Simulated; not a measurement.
# What BeBrF (built on the sites of a database entry of BaBrF) distorts into

Wanted: the energy along a soft mode of BeBrF (built on the sites of a database entry of BaBrF) and the structure at the end.

Method: DFT PBEsol, scalar-relativistic, plane waves, PAW.

The structure was built from a prototype and need not be the compound's stable phase.

### 1. Set-up

Symmetry: P4/nmm, No. 129, tetragonal system. The conventional cell has a = 3.244 Å, b = 3.244 Å, c = 8.278 Å, α = 90.00°, β = 90.00°, γ = 90.00°. Nearest to Be lie 4 F at 1.91 Å and 4 Br at 2.70 Å. Nearest to Br lie 4 Be at 2.70 Å. F has 4 Be at 1.91 Å nearest. Farther neighbours and most contacts between anions are not listed.

### 2. The dispersion

The cell comes from relaxations at this level that are not shown. Stability and thermal properties need the whole zone. Linear response on a 4×4×2 q mesh gives force constants as far as a supercell of that size would, and the tensors from the zone-centre run are typed in so that the long-range dipole term is interpolated apart.

The input, input.yaml:

```yaml
crystal:
  lattice:
    - [3.2443410384, 0.0, 0.0]
    - [0.0, 3.2443410384, 0.0]
    - [0.0, 0.0, 8.2784535916]
  atoms:
    - { symbol: Be, position: [0.5, 0.0, 0.1226424927] }
    - { symbol: Be, position: [0.0, 0.5, 0.8773575073] }
    - { symbol: Br, position: [0.5, 0.0, 0.7050946705] }
    - { symbol: Br, position: [0.0, 0.5, 0.2949053295] }
    - { symbol: F, position: [0.0, 0.0, 0.0] }
    - { symbol: F, position: [0.5, 0.5, 0.0] }
kpoints:
  mp_grid: { grid: [8, 8, 4] }
hamiltonian:
  xc: pbesol
scf:
  occupations: { method: fixed }
output:
  eigenvalues: true
phonons:
  method: dfpt
  qmesh: [4, 4, 2]
  temperatures: { t_max: 1000, t_step: 50 }
  qpath:
    path:
      - [[0.0, 0.0, 0.0], [0.0, 0.5, 0.0], [0.5, 0.5, 0.0], [0.0, 0.0, 0.0], [0.0, 0.0, 0.5], [0.0, 0.5, 0.5], [0.5, 0.5, 0.5], [0.0, 0.0, 0.5]]
      - [[0.0, 0.5, 0.0], [0.0, 0.5, 0.5]]
      - [[0.5, 0.5, 0.0], [0.5, 0.5, 0.5]]
    npoints: 10
  non_analytic_term:
    high_frequency_dielectric_tensor: [[4.7929, 0.0, 0.0], [0.0, 4.7929, 0.0], [0.0, 0.0, 3.3812]]
    born_effective_charges:
      - { species: Be, tensor: [[2.9519, 0.0, 0.0], [0.0, 2.9519, 0.0], [0.0, 0.0, 2.0641]] }
      - { species: Be, tensor: [[2.9519, 0.0, 0.0], [0.0, 2.9519, 0.0], [0.0, 0.0, 2.0641]] }
      - { species: Br, tensor: [[-1.6854, 0.0, 0.0], [0.0, -1.6854, 0.0], [0.0, 0.0, -0.5092]] }
      - { species: Br, tensor: [[-1.6854, 0.0, 0.0], [0.0, -1.6854, 0.0], [0.0, 0.0, -0.5092]] }
      - { species: F, tensor: [[-1.2665, 0.0, 0.0], [0.0, -1.2665, 0.0], [0.0, 0.0, -1.5549]] }
      - { species: F, tensor: [[-1.2665, 0.0, 0.0], [0.0, -1.2665, 0.0], [0.0, 0.0, -1.5549]] }
    source: "zone-centre run at this cell"
```

Launch:

```console
$ dft run input.yaml --threads 8 --pin off --max-ram 14336MiB --backend cpu --events-out ev --progress --plain --runs-dir out
```

Numbers of over 12 decimals in the logs are rounded to 6 here.

The program printed:

```text
Warning: phonons: the dynamical matrix that this run interpolates holds no multipole term above the dipole-dipole one, and a site of this crystal is no centre of inversion, so its interpolated transverse optical and acoustic branches and sound speeds can stay off near Gamma, and the density of states and the thermodynamics with them. What a run solves at a wave vector of phonons.qpoints, Gamma apart, where the deck admits one, is free of this, and under fd what a larger phonons.supercell samples
Engine: dft, x86_64-unknown-linux-gnu
Pseudopotentials: kind: paw
Pseudopotential: Be, paw, valence charge 2, recommended cutoff 420 eV (normal), Be.paw
Pseudopotential: Br, paw, valence charge 7, recommended cutoff 420 eV (normal), Br.paw
Pseudopotential: F, paw, valence charge 7, recommended cutoff 420 eV (normal), F.paw
Functional definition: PBEsol
  exchange = pbesol_x
  correlation = pbesol_c
Crystal: 6 atoms, lattice volume = 87.137 Å³
Basis set: ecut = 420 eV, 1707 PW (Γ), exchange–correlation on 48×48×120 points (8 copies of the dense FFT grid, shifted against one another)
Bands: 22, of which v1, the nominal top of the filled ones, is band 16 counted from 1 (15 counted from 0)
Symmetry: 16 space group operations
k-points: 45 of 256
Non-local potential: Be, projectors of the file, l = 0: 2, l = 1: 2, l = 2: 1
Non-local potential: Br, projectors of the file, l = 0: 2, l = 1: 2, l = 2: 2
Non-local potential: F, projectors of the file, l = 0: 2, l = 1: 2, l = 2: 1
PAW form: soft (Blöchl's): semilocal exchange-correlation on the pseudo side does not see the compensation charge
PAW frozen core: Be, regenerated for the run's functional, and the local potential with it (the file was generated under x = pbe(κ = 0.804, μ = 0.219515), c = pbe(β = 0.066725))
PAW frozen core: Br, regenerated for the run's functional, and the local potential with it (the file was generated under x = pbe(κ = 0.804, μ = 0.219515), c = pbe(β = 0.066725))
PAW frozen core: F, regenerated for the run's functional, and the local potential with it (the file was generated under x = pbe(κ = 0.804, μ = 0.219515), c = pbe(β = 0.066725))
PAW one-centre angular grid: Be, 110 points (default); XC on 64 Gauss nodes
PAW one-centre angular grid: Br, 110 points (default); XC on 64 Gauss nodes
PAW one-centre angular grid: F, 110 points (default); XC on 64 Gauss nodes
Initial density: superposition of atomic densities (neutral atoms: chi_scale 0, normalization atom), corrected by the library's trained network
Initial wavefunctions: pseudopotential atomic-orbital guess
Functional: x = pbesol(κ = 0.804, μ = 0.123457), c = pbesol(β = 0.046)
SCF iter   1: F=—  HF=-7257.197464 eV  |F-HF|=—  |Δ(HF+E_count)|=         —  Δρ=1.18e-2  dr2=1.17e-1  ethr=1.77e-3  ⟨swp⟩=5.8  Hψ=4808  notcnv=0  defer=180
preconditioner: auto → Resta (q_TF=auto, 2.309 Å⁻¹)  ε∞=4.1  [insulator: Δε(μ)=1.108 eV  Ē_g=11.880 eV  n_scr=18 (ndim 8)  ℏωp=21.0 eV  f_vac=0.018  ε∞_Penn≈4.1]
SCF iter   2: F=—  HF=-7257.168222 eV  |F-HF|=—  |Δ(HF+E_count)|=   2.92e-2  Δρ=3.34e-3  dr2=6.32e-3  ethr=3.67e-4  ⟨swp⟩=2.1  Hψ=2009  notcnv=0  defer=178
SCF iter   3: F=—  HF=-7257.167139 eV  |F-HF|=—  |Δ(HF+E_count)|=   1.08e-3  Δρ=1.44e-3  dr2=2.74e-3  ethr=1.97e-5  ⟨swp⟩=2.1  Hψ=1534  notcnv=0  defer=180
SCF iter   4: F=—  HF=-7257.166544 eV  |F-HF|=—  |Δ(HF+E_count)|=   5.94e-4  Δρ=6.66e-4  dr2=4.85e-4  ethr=8.58e-6  ⟨swp⟩=2.6  Hψ=1524  notcnv=0  defer=180
SCF iter   5: F=—  HF=-7257.166413 eV  |F-HF|=—  |Δ(HF+E_count)|=   1.31e-4  Δρ=1.37e-4  dr2=2.35e-5  ethr=1.51e-6  ⟨swp⟩=2.7  Hψ=1629  notcnv=0  defer=180
SCF iter   6: F=—  HF=-7257.166408 eV  |F-HF|=—  |Δ(HF+E_count)|=   5.35e-6  Δρ=1.42e-5  dr2=4.42e-7  ethr=7.33e-8  ⟨swp⟩=2.1  Hψ=1574  notcnv=0  defer=116
SCF iter   7: F=—  HF=-7257.166407 eV  |F-HF|=—  |Δ(HF+E_count)|=   4.67e-7  Δρ=4.56e-6  dr2=1.79e-8  ethr=1.38e-9  ⟨swp⟩=2.2  Hψ=1614  notcnv=0  defer=87
SCF iter   8: F=—  HF=-7257.166407 eV  |F-HF|=—  |Δ(HF+E_count)|=   9.69e-9  Δρ=1.26e-6  dr2=8.04e-10  ethr=5.60e-11  ⟨swp⟩=2.6  Hψ=1817  notcnv=0  defer=87
SCF iter   9: F=—  HF=-7257.166407 eV  |F-HF|=—  |Δ(HF+E_count)|=  3.36e-10  Δρ=1.12e-7  dr2=1.55e-11  ethr=2.51e-12  ⟨swp⟩=2.6  Hψ=1713  notcnv=0  defer=87
SCF iter  10: F=-7257.166407 eV  HF=-7257.166407 eV  |F-HF|=1.82e-12  |Δ(HF+E_count)|=  2.55e-11  Δρ=2.57e-8  dr2=1.15e-12  ethr=1.00e-12  ⟨swp⟩=14.1  Hψ=6690  notcnv=0
SCF 1 converged in 10 iterations: F = -7257.166407 eV  dr2 = 1.15e-12
  greatest PAW one-centre occupation: 0.931 electrons in one spin orbital (limit 2), on the F atom at site 5 (counted from 0), in its partial waves of l = 0
NSCF: frozen V_eff on 45 k-points
NSCF: frozen V_eff on 75 k-points
DFPT response loops at q = (0, 0, 0) (fractional): preconditioner auto → Resta (q_TF=auto, 2.309 Å⁻¹)  ε∞=7.5 (no band partly filled); β = 1.00, the filter's whole step (`scf.mixing.beta` (0.50) is not read by the response loops at its default; to damp them type it under 1.00, their step now; it binds the ground state too); Broyden in place of MSR1
NSCF: frozen V_eff on 150 k-points
DFPT response loops at q = (0, 0, -0.5) (fractional): mixed as the last ones told, above
NSCF: frozen V_eff on 240 k-points
DFPT response loops at q = (0, 0.25, 0) (fractional): mixed as the last ones told, above
NSCF: frozen V_eff on 240 k-points
DFPT response loops at q = (0, 0.25, -0.5) (fractional): mixed as the last ones told, above
NSCF: frozen V_eff on 150 k-points
DFPT response loops at q = (0, -0.5, 0) (fractional): mixed as the last ones told, above
NSCF: frozen V_eff on 150 k-points
DFPT response loops at q = (0, -0.5, -0.5) (fractional): mixed as the last ones told, above
NSCF: frozen V_eff on 384 k-points
DFPT response loops at q = (0.25, 0.25, 0) (fractional): mixed as the last ones told, above
NSCF: frozen V_eff on 384 k-points
DFPT response loops at q = (0.25, 0.25, -0.5) (fractional): mixed as the last ones told, above
NSCF: frozen V_eff on 240 k-points
DFPT response loops at q = (0.25, -0.5, 0) (fractional): mixed as the last ones told, above
NSCF: frozen V_eff on 240 k-points
DFPT response loops at q = (0.25, -0.5, -0.5) (fractional): mixed as the last ones told, above
NSCF: frozen V_eff on 150 k-points
DFPT response loops at q = (-0.5, -0.5, 0) (fractional): mixed as the last ones told, above
NSCF: frozen V_eff on 150 k-points
DFPT response loops at q = (-0.5, -0.5, -0.5) (fractional): mixed as the last ones told, above
SCF converged after 10 iterations
Free energy (F): -7257.166407 eV
Harris-Foulkes:  -7257.166407 eV  (|F-HF|=1.82e-12)
Internal energy: -7257.166407 eV  (E = F + TS)
E sigma→0 (E₀):  -7257.166407 eV
Fermi energy:    5.600891 eV
--- Per-component energies (eV) ---
  E_band       = -102.141044
  E_kinetic    = 717.041650
  E_local      = -2581.297140  (includes V_loc(G=0)·N_el)
  E_nonlocal   = 296.008474
  E_hartree    = 1037.035173
  E_xc         = -718.078897
  E_vxc        = -450.654113  (∫ρ·V_xc dr)
  E_paw        = -4906.991654  (= ΣΔE_a)
  E_vpaw       = -157.314345  (= ΣTr[D̂ρ^β])
  E_aug_tail   = 0.004117  (compensation charges beyond the density's cutoff)
  E_ewald      = -1101.176619
  E_core_change = 0.288489  (= ΣΔE_core)
  E_smearing   = -0.000000  (= −TS)
  E_closure    = -0.000000  (closes the sum)
  Σ components = -7257.166407   (vs F -7257.166407, Δ=0.00e0)
--- Band table (eV; the first three rows and the last of 45) ---
  k-point 0: bands = [... 12 lower, 4.7624, 4.7624, 4.8694, 4.8694, 8.0834, 8.8800, 10.2066, 11.7823, ... 2 higher]
  k-point 1: bands = [... 12 lower, 4.6970, 4.6970, 4.9398, 4.9398, 8.3039, 8.8362, 10.2702, 11.6715, ... 2 higher]
  k-point 2: bands = [... 12 lower, 4.6577, 4.6577, 4.9842, 4.9842, 8.6051, 8.7040, 10.3633, 11.5182, ... 2 higher]
  k-point 44: bands = [... 12 lower, 2.0758, 2.0758, 4.0687, 4.0687, 6.6605, 6.6605, 11.0599, 11.0599, ... 2 higher]
--- Phonons (Γ-DFPT): 6 representative perturbations + reference (Σ response iterations 20) ---
  ASR residual: 5.688e-5 → 0.000e0 eV/Å²; symmetrization residual: 7.197e-7 eV/Å²
  ASR residual per site (eV/Å²): 5.69e-5 5.69e-5 1.54e-5 1.54e-5 1.75e-6 1.75e-6
  Γ frequencies (cm⁻¹): -347.66 -347.66 -326.99 -326.99 -57.67 -57.67 -55.18 -55.18 0.00 0.00 0.00 146.06 188.61 284.54 460.62 497.19 497.19 541.66
--- Phonons (arbitrary-q DFPT): 12 irreducible q on the 4×4×2 mesh ---
  q = [0.0000, 0.0000, 0.0000] (star 1, of the zone-centre solve; hermiticity 1.65e-7, symmetrization 1.39e-13): -347.66 -347.66 -326.99 -326.99 -57.67 -57.67 -55.18 -55.18 -0.00 -0.00 0.00 146.06 188.61 284.54 460.62 497.19 497.19 541.66
  q = [0.0000, 0.0000, -0.5000] (star 1, 6 solved perturbations in 360 linear systems a pass and spin channel, the states on 75 of 256 k-point pairs; hermiticity 1.41e-7, symmetrization 1.98e-13): -347.13 -347.13 -327.38 -327.38 -58.64 -58.64 -56.94 -56.94 16.05 16.05 23.13 144.14 188.60 295.49 497.06 497.06 542.07 638.03
  q = [0.0000, 0.2500, 0.0000] (star 4, 9 solved perturbations on 120 of 256 k-point pairs; hermiticity 3.65e-7, symmetrization 1.51e-14): -343.35 -328.80 -290.12 -103.73 -92.70 -81.70 -64.13 92.74 121.68 154.09 189.44 197.21 212.40 283.30 364.81 463.83 504.88 558.18
  q = [0.0000, 0.2500, -0.5000] (star 4, 9 solved perturbations on 120 of 256 k-point pairs; hermiticity 4.24e-7, symmetrization 2.18e-14): -343.38 -328.71 -290.47 -110.14 -105.53 -90.85 -58.86 91.51 122.85 153.85 165.19 197.22 228.74 255.84 381.75 463.80 520.78 532.78
  q = [0.0000, -0.5000, 0.0000] (star 2, 9 solved perturbations on 75 of 256 k-point pairs; hermiticity 3.66e-7, symmetrization 1.19e-13): -326.62 -326.62 -271.45 -271.45 -159.89 -159.89 58.60 58.60 174.21 174.21 209.60 209.60 321.97 321.97 363.58 363.58 531.96 531.96
  q = [0.0000, -0.5000, -0.5000] (star 2, 9 solved perturbations on 75 of 256 k-point pairs; hermiticity 3.30e-7, symmetrization 1.21e-13): -326.69 -326.69 -270.06 -270.06 -159.81 -159.81 56.45 56.45 174.85 174.85 211.12 211.12 319.76 319.76 363.64 363.64 533.97 533.97
  q = [0.2500, 0.2500, 0.0000] (star 4, 6 solved perturbations in 900 linear systems a pass and spin channel, the states on 192 of 256 k-point pairs; hermiticity 2.77e-7, symmetrization 7.07e-14): -339.18 -306.80 -209.21 -202.10 -195.23 -167.93 54.29 55.05 113.71 129.30 151.35 154.67 250.50 332.67 339.09 376.78 528.11 536.19
  q = [0.2500, 0.2500, -0.5000] (star 4, 6 solved perturbations in 900 linear systems a pass and spin channel, the states on 192 of 256 k-point pairs; hermiticity 1.86e-7, symmetrization 1.02e-13): -338.62 -306.34 -214.95 -198.46 -196.51 -167.93 52.75 57.66 112.81 126.27 146.89 160.89 250.77 335.67 338.24 376.36 529.89 531.50
  q = [0.2500, -0.5000, 0.0000] (star 4, 9 solved perturbations on 120 of 256 k-point pairs; hermiticity 2.94e-7, symmetrization 3.38e-14): -315.11 -315.11 -263.16 -263.16 -127.75 -127.75 -81.16 -81.16 113.13 113.13 157.05 157.05 284.68 284.68 382.80 382.80 526.43 526.43
  q = [0.2500, -0.5000, -0.5000] (star 4, 9 solved perturbations on 120 of 256 k-point pairs; hermiticity 2.53e-7, symmetrization 2.21e-14): -315.98 -315.98 -263.49 -263.49 -127.34 -127.34 -80.57 -80.57 111.07 111.07 157.71 157.71 284.08 284.08 384.86 384.86 527.19 527.19
  q = [-0.5000, -0.5000, 0.0000] (star 1, 6 solved perturbations in 360 linear systems a pass and spin channel, the states on 75 of 256 k-point pairs; hermiticity 2.65e-7, symmetrization 9.60e-14): -323.94 -323.94 -239.96 -239.96 -200.79 -200.79 75.69 75.69 86.82 86.82 110.29 110.29 289.47 289.47 376.35 376.35 545.60 545.60
  q = [-0.5000, -0.5000, -0.5000] (star 1, 6 solved perturbations in 360 linear systems a pass and spin channel, the states on 75 of 256 k-point pairs; hermiticity 2.42e-7, symmetrization 1.87e-13): -323.26 -323.26 -239.96 -239.96 -200.65 -200.65 78.40 78.40 83.86 83.86 110.56 110.56 290.27 290.27 374.54 374.54 545.61 545.61
  sum rule: each row above includes the acoustic sum rule's correction from the zone centre's row sums; it moved no ω² by more than (1.31 cm⁻¹)²
  mesh force constants: q→R imaginary residual 4.73e-18; ASR residual 5.688e-5 → 0.000e0 eV/Å²; symmetrization residual 5.329e-15 eV/Å²
  interpolated dispersion: 94 rows × 18 modes
  density of states and harmonic sums: on the 20×20×8 q-mesh, interpolated from the force constants of a 4×4×2 supercell (with the dipole–dipole term of supplied tensors)
  largest difference from the sums on the solved wave vectors: F 4.31e-2 eV, S 4.91e-5 and C_V 9.73e-6 eV/K
  zero-point energy: 0.188204 eV/cell   skipped modes (ω ≤ 0): 2262, of them read as no rigid motion or as one in doubt: 2259 (6.899e0 modes/cell left out, lowest -347.66 cm⁻¹)   left out of the sums: 3.83e-1 of the cell's modes: C_V's classical limit lies that fraction below 3 k_B per atom; for a crystal, a wire or a layer, F and S can be off by more, and a phonons.interpolated_qmesh denser along its periods is the remedy for the sampling
```

Elapsed: 2.1 min, on 8 threads of AMD EPYC 9R14 (Zen 4), shared host; peak memory 1.2 GiB; 15 min of CPU time.

This step gave:

```
gap on the k-mesh                                       : 1.060 eV
volume per atom                                         : 14.52 Å³
sum-rule residual before enforcement                    : 5.69e-5 eV/Å²
lowest frequency on the path                            : -347.7 cm⁻¹
point group                                             : 4/mmm
highest frequency on the path or at a solved wavevector : 638.1 cm⁻¹
highest optical mode at the zone centre (no LO-TO term) : 541.7 cm⁻¹
lowest optical zone-centre mode                         : -347.7 cm⁻¹
lowest mode on the q mesh (acoustic modes at Γ apart)   : -347.7 cm⁻¹
```

Frequencies (cm⁻¹) solved at each irreducible wavevector; negative means imaginary. Frequencies by wavevector, by row:

```tsv
q in reciprocal lattice units	star	mode 1	mode 2	mode 3	mode 4	mode 16	mode 17	mode 18
0 0 0	1	-347.7	-347.7	-327	-327	497.2	497.2	541.7
0 0 -0.5	1	-347.1	-347.1	-327.4	-327.4	497.1	542.1	638
0 0.25 0	4	-343.4	-328.8	-290.1	-103.7	463.8	504.9	558.2
0 0.25 -0.5	4	-343.4	-328.7	-290.5	-110.1	463.8	520.8	532.8
0 -0.5 0	2	-326.6	-326.6	-271.4	-271.4	363.6	532	532
0 -0.5 -0.5	2	-326.7	-326.7	-270.1	-270.1	363.6	534	534
0.25 0.25 0	4	-339.2	-306.8	-209.2	-202.1	376.8	528.1	536.2
0.25 0.25 -0.5	4	-338.6	-306.3	-214.9	-198.5	376.4	529.9	531.5
0.25 -0.5 0	4	-315.1	-315.1	-263.2	-263.2	382.8	526.4	526.4
0.25 -0.5 -0.5	4	-316	-316	-263.5	-263.5	384.9	527.2	527.2
-0.5 -0.5 0	1	-323.9	-323.9	-240	-240	376.4	545.6	545.6
-0.5 -0.5 -0.5	1	-323.3	-323.3	-240	-240	374.5	545.6	545.6
```

Interpolated from a 4×4×2 q mesh, with the LO-TO term (at Γ the limit along the path; where Γ stands inside the path, tables give the limit on arrival). Phonon branches along the path, in cm⁻¹:

```tsv
point	branch 1	branch 2	branch 3	branch 4	branch 15	branch 16	branch 17	branch 18
Γ	-348	-327	-327	-58	461	497	497	542
halfway	-343	-329	-290	-104	365	464	505	558
X	-327	-327	-272	-272	364	364	532	532
halfway	-315	-315	-263	-263	383	383	526	526
M	-324	-324	-240	-240	376	376	546	546
halfway	-339	-307	-209	-202	339	377	528	536
Γ	-348	-327	-327	-58	461	497	497	542
halfway	-347	-347	-327	-327	497	497	542	638
Z	-347	-347	-327	-327	497	497	542	638
halfway	-343	-329	-290	-110	382	464	521	533
R	-327	-327	-270	-270	364	364	534	534
halfway	-316	-316	-264	-264	385	385	527	527
A	-323	-323	-240	-240	374	374	546	546
halfway	-339	-306	-215	-198	338	376	530	532
Z	-347	-347	-327	-327	497	497	542	638
jump to X	-327	-327	-272	-272	364	364	532	532
halfway	-327	-327	-271	-271	364	364	533	533
R	-327	-327	-270	-270	364	364	534	534
jump to M	-324	-324	-240	-240	376	376	546	546
halfway	-324	-324	-240	-240	375	375	546	546
A	-323	-323	-240	-240	374	374	546	546
```

Symmetry leaves 12 wavevectors to solve. The lowest mode among them, the acoustic zeros apart, lies at Γ and is imaginary, 347.7i cm⁻¹, so the energy falls along it.

### 3. The mode frozen in, largest atomic shift 0 Å

The mode followed lies at Γ with frequency 327.0i cm⁻¹ and is 2-fold degenerate, one of the unstable modes though not the softest. At small amplitude the distorted cell has space group no. 12 by a symmetry search on the positions. The undistorted cell that holds it gives the zero of energy on the same k mesh.

input.yaml, the sections that differ from step 2:

```yaml
scf:
  occupations: { method: gaussian, width: 0.02 }
output:
  forces: true
  stress: true
  eigenvalues: true
# crystal, kpoints, hamiltonian: as in step 2
# phonons: removed
```

The program printed:

```text
[...]
Crystal: 6 atoms, lattice volume = 87.137 Å³
Basis set: ecut = 420 eV, 1707 PW (Γ), exchange–correlation on 48×48×120 points (8 copies of the dense FFT grid, shifted against one another)
Bands: 22, of which v1, the nominal top of the filled ones, is band 16 counted from 1 (15 counted from 0)
Symmetry: 16 space group operations
[...]
k-points: 45 of 256
[...]
k-point 0: bands = [... 12 lower, 4.7624, 4.7624, 4.8694, 4.8694, 8.0833, 8.8800, 10.2065, 11.7822, ... 1 higher]
  k-point 1: bands = [... 12 lower, 4.6970, 4.6970, 4.9398, 4.9398, 8.3038, 8.8362, 10.2701, 11.6714, ... 1 higher]
  k-point 2: bands = [... 12 lower, 4.6577, 4.6577, 4.9842, 4.9842, 8.6051, 8.7040, 10.3632, 11.5181, ... 1 higher]
  k-point 44: bands = [... 12 lower, 2.0758, 2.0758, 4.0687, 4.0687, 6.6605, 6.6605, 11.0598, 11.0598, ... 1 higher]
[key lines of the parts left out:]
SCF converged after 7 iterations
Free energy (F): -7257.166407 eV
Fermi energy:    6.130954 eV
P = ⅓ Tr σ = 0.0016 GPa (0.016 kbar)
```

Elapsed: 0.58 s, on 8 threads; peak memory 0.49 GiB; 3.2 s of CPU time.

This step gave:

```yaml
pressure: 0.001552 GPa
energy_from_the_undistorted_cell: 0 meV/atom
```

At this level the gap is 1.06 eV on the k-mesh of the self-consistent run, which can miss the band edges.

(Continued in part 2 of 3.)

[Logs are printed without paths, hosts, clocks, repeated set-up lines and the standing remarks that a program may print on its own settings, such as how far it seeks lower states.]

[Hosts, paths, dates, database ids (printed as entryN), source tags and the programs' standing remarks are cut or masked in the printed files.]
